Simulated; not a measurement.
# SrCl (built on the sites of a database entry of CaCl): phonon inputs changed

Wanted: the effect of changed and faulty phonon settings on SrCl (built on the sites of a database entry of CaCl).

Main program and level: unnamed code; DFT PBEsol, scalar-relativistic, plane waves, PAW.

Report form: the programs' logs are mostly left out.

The structure was built from a prototype and need not be the compound's stable phase.

## Step 1: The starting structure

Symmetry: P4/nmm, No. 129, tetragonal system. Conventional cell: a = 3.998 Å, b = 3.998 Å, c = 7.672 Å, α = 90.00°, β = 90.00°, γ = 90.00°. Nearest to Sr lie 5 Cl at 3.04 to 3.10 Å. Nearest to Cl lie 5 Sr at 3.04 to 3.10 Å. Farther neighbours and most contacts between anions are not listed.

As a file:

```cif
data_structure
_symmetry_space_group_name_H-M 'P4/nmm:1'
_symmetry_Int_Tables_number 129
_cell_length_a 3.9978
_cell_length_b 3.9978
_cell_length_c 7.6716
_cell_angle_alpha 90.000
_cell_angle_beta 90.000
_cell_angle_gamma 90.000
_cell_volume 122.61
loop_
_atom_site_label
_atom_site_type_symbol
_atom_site_symmetry_multiplicity
_atom_site_Wyckoff_symbol
_atom_site_fract_x
_atom_site_fract_y
_atom_site_fract_z
_atom_site_occupancy
Sr1 Sr 2 c 0.00000 0.50000 0.22443 1
Cl1 Cl 2 c 0.00000 0.50000 0.62856 1
```

## Step 2: Modes at Γ

The cell comes from relaxations at this level that are not shown. The zone centre comes first: it holds the modes that light can see, as far as symmetry allows. No field response is asked, since the mesh shows no gap.

input.yaml

```yaml
crystal:
  lattice:
    - [3.9978161648, 0.0, 0.0]
    - [0.0, 3.9978161648, 0.0]
    - [0.0, 0.0, 7.671564419]
  atoms:
    - { symbol: Sr, position: [0.0, 0.5, 0.2244345744] }
    - { symbol: Sr, position: [0.5, 0.0, 0.7755654256] }
    - { symbol: Cl, position: [0.0, 0.5, 0.6285641489] }
    - { symbol: Cl, position: [0.5, 0.0, 0.3714358511] }
kpoints:
  mp_grid: { grid: [10, 10, 6] }
hamiltonian:
  xc: pbesol
scf:
  occupations: { method: methfessel_paxton, width: 0.15 }
output:
  eigenvalues: true
phonons:
  method: dfpt
```

The run is started by

```
> dft run input.yaml --threads 8 --pin off --max-ram 14336MiB --backend cpu --events-out ev --progress --plain --runs-dir out
```

Run time: 22 s. Hardware: 8 threads of Arm Neoverse V2, shared host; peak memory 1.5 GiB; 2.6 min of CPU time.

Numbers from this step:

```
volume per atom                                         : 30.65 Å³
gap on the k-mesh                                       : 0 eV
sum-rule residual before enforcement                    : 2.41e-5 eV/Å²
point group                                             : 4/mmm
highest optical mode at the zone centre (no LO-TO term) : 170.2 cm⁻¹
lowest optical zone-centre mode                         : 61.68 cm⁻¹
```

Patterns of degenerate modes are one choice out of their space. Modes at Γ, with each element's share of the kinetic energy:

| mode | frequency (cm⁻¹) | symmetry | Sr % | Cl % |
| --- | --- | --- | --- | --- |
| 1 | 0.0 | acoustic | 71 | 29 |
| 2 | 0.0 | acoustic | 71 | 29 |
| 3 | 0.0 | acoustic | 71 | 29 |
| 4 | 61.7 | Eg | 90 | 10 |
| 5 | 61.7 | Eg | 90 | 10 |
| 6 | 107.4 | A1g | 95 | 5 |
| 7 | 120.8 | A2u | 29 | 71 |
| 8 | 128.6 | Eu | 29 | 71 |
| 9 | 128.6 | Eu | 29 | 71 |
| 10 | 167.3 | Eg | 10 | 90 |
| 11 | 167.3 | Eg | 10 | 90 |
| 12 | 170.2 | A1g | 5 | 95 |

Displacements in mode 4 (61.7 cm⁻¹), the largest set to 1:
```
Sr1  0.18  1.00  0.00
Sr2 -0.18 -1.00  0.00
Cl3 -0.09 -0.51  0.00
Cl4  0.09  0.51  0.00
```

Displacements in mode 8 (128.6 cm⁻¹), the largest set to 1:
```
Sr1  0.00 -0.40  0.00
Sr2  0.00 -0.40  0.00
Cl3  0.00  1.00  0.00
Cl4  0.00  1.00  0.00
```

Before it was imposed, the acoustic sum rule was missed by 2.4e-5 eV/Å². Small misses are needed for a sound result but don't prove that mesh and cutoff are converged. The lowest optical mode is real, 61.7 cm⁻¹.

## Step 3: Phonons on a q mesh

The mesh has a single point along some directions, so zone-edge points there are not solved. Linear response on a 2×2×1 q mesh gives force constants as far as a supercell of that size would.

Edit input.yaml of step 2 so:

```diff
@@ -20 +20,9 @@
   method: dfpt
+  qmesh: [2, 2, 1]
+  temperatures: { t_max: 1000, t_step: 50 }
+  qpath:
+    path:
+      - [[0.0, 0.0, 0.0], [0.0, 0.5, 0.0], [0.5, 0.5, 0.0], [0.0, 0.0, 0.0], [0.0, 0.0, 0.5], [0.0, 0.5, 0.5], [0.5, 0.5, 0.5], [0.0, 0.0, 0.5]]
+      - [[0.0, 0.5, 0.0], [0.0, 0.5, 0.5]]
+      - [[0.5, 0.5, 0.0], [0.5, 0.5, 0.5]]
+    npoints: 10
```

It took 57 s on 8 threads; peak memory 1.3 GiB.

This step gave:

```
sum-rule residual before enforcement                          : 2.44e-5 eV/Å²
lowest mode on the q mesh (acoustic modes at Γ apart)         : 61.68 cm⁻¹
highest frequency at a solved wavevector (no LO-TO term at Γ) : 175.7 cm⁻¹
```

Frequencies (cm⁻¹) solved at each irreducible wavevector; negative means imaginary. Frequencies by wavevector, by row:

| q in reciprocal lattice units | star | mode 1 | mode 2 | mode 3 | mode 4 | mode 10 | mode 11 | mode 12 |
| --- | --- | --- | --- | --- | --- | --- | --- | --- |
| 0 0 0 | 1 | 0 | 0 | 0 | 61.7 | 167.3 | 167.3 | 170.2 |
| 0 -0.5 0 | 2 | 62.8 | 62.8 | 66.1 | 66.1 | 136.3 | 175.7 | 175.7 |
| -0.5 -0.5 0 | 1 | 73.2 | 73.2 | 93.3 | 93.3 | 145.3 | 175 | 175 |

Symmetry leaves 3 wavevectors to solve. The lowest mode among them, the acoustic zeros apart, lies at Γ and is real, 61.7 cm⁻¹.

## Step 4: Test: a smaller cell

The change under test: a smaller cell. A smaller cell should stiffen most modes. Against the base run the input also has a cap on SCF iterations.

Edit input.yaml of step 3 so:

```diff
@@ -2,5 +2,5 @@
   lattice:
-    - [3.9978161648, 0.0, 0.0]
-    - [0.0, 3.9978161648, 0.0]
-    - [0.0, 0.0, 7.671564419]
+    - [3.7979253566, 0.0, 0.0]
+    - [0.0, 3.7979253566, 0.0]
+    - [0.0, 0.0, 7.2879861981]
   atoms:
@@ -16,2 +16,3 @@
   occupations: { method: methfessel_paxton, width: 0.15 }
+  max_iter: 100
 output:
```

Wall time 47 s (8 threads); peak memory 1.2 GiB.

The run finished. A setting was moved off its sound value on purpose, so it serves as a test and not as the result.

The fault put into the input: a cell 5 % too short on each side.

## Step 5: Test: first element's mass doubled

The change under test: first element's mass doubled. Force constants stay, and frequencies scale with the masses.

Edit input.yaml of step 4 so:

```diff
@@ -2,5 +2,5 @@
   lattice:
-    - [3.7979253566, 0.0, 0.0]
-    - [0.0, 3.7979253566, 0.0]
-    - [0.0, 0.0, 7.2879861981]
+    - [3.9978161648, 0.0, 0.0]
+    - [0.0, 3.9978161648, 0.0]
+    - [0.0, 0.0, 7.671564419]
   atoms:
@@ -16,3 +16,2 @@
   occupations: { method: methfessel_paxton, width: 0.15 }
-  max_iter: 100
 output:
@@ -29 +28,2 @@
     npoints: 10
+  masses: [{ species: Sr, mass: 175.24 }]
```

Elapsed: 57 s, on 8 threads; peak memory 1.3 GiB.

This step gave:

```yaml
highest_optical_mode_at_the_zone_centre_no_lo_to_term: 168.7 cm⁻¹
lowest_optical_zone_centre_mode: 44.63 cm⁻¹
lowest_mode_on_the_q_mesh_acoustic_modes_at_gamma_apart: 44.4 cm⁻¹
highest_frequency_at_a_solved_wavevector_no_lo_to_term_at_gamma: 173.2 cm⁻¹
```

Frequencies (cm⁻¹) solved at each irreducible wavevector; negative means imaginary. Frequencies by wavevector, by row:

| q in reciprocal lattice units | star | mode 1 | mode 2 | mode 3 | mode 4 | mode 10 | mode 11 | mode 12 |
| --- | --- | --- | --- | --- | --- | --- | --- | --- |
| 0 0 0 | 1 | 0 | 0 | 0 | 44.6 | 163.5 | 163.5 | 168.7 |
| 0 -0.5 0 | 2 | 44.4 | 44.4 | 47.4 | 47.4 | 136.3 | 171.5 | 171.5 |
| -0.5 -0.5 0 | 1 | 52.2 | 52.2 | 71.3 | 71.3 | 144.1 | 173.2 | 173.2 |

With first element's mass doubled the modes on the same q mesh, paired by rank, move by up to 30.8 cm⁻¹.

## Step 6: Outcome

| Item | Value |
| --- | --- |
| highest optical mode at the zone centre (no LO-TO term), base | 170 cm⁻¹ |
| lowest optical zone-centre mode, base | 61.7 cm⁻¹ |
| highest optical mode at the zone centre (no LO-TO term), first element's mass doubled | 169 cm⁻¹ |
| lowest optical zone-centre mode, first element's mass doubled | 44.6 cm⁻¹ |

In words: Of the tests that ran, the largest move (67.4 cm⁻¹) comes with a smaller cell. With a smaller cell the modes on the same q mesh, paired by rank, move by up to 67.4 cm⁻¹, and the result is not to be trusted. With first element's mass doubled the modes on the same q mesh, paired by rank, move by up to 30.8 cm⁻¹. The q mesh is too sparse to interpolate, so only the solved wavevectors are given. With no gap, or one that is small against the smearing, the frequencies hang on the k mesh and the smearing, most of all near Kohn anomalies. A phonon run warned that its eigensolver left some bands unconverged in a pass. The starting cell was built on a prototype and not taken from a measurement, so the phase need not exist. These are harmonic frequencies at zero temperature: anharmonic shifts, linewidths and thermal expansion are left out.

[Logs are printed without paths, hosts, clocks, repeated set-up lines and the standing remarks that a program may print on its own settings, such as how far it seeks lower states.]

[Hosts, paths, dates, database ids (printed as entryN), source tags and the programs' standing remarks are cut or masked in the printed files.]
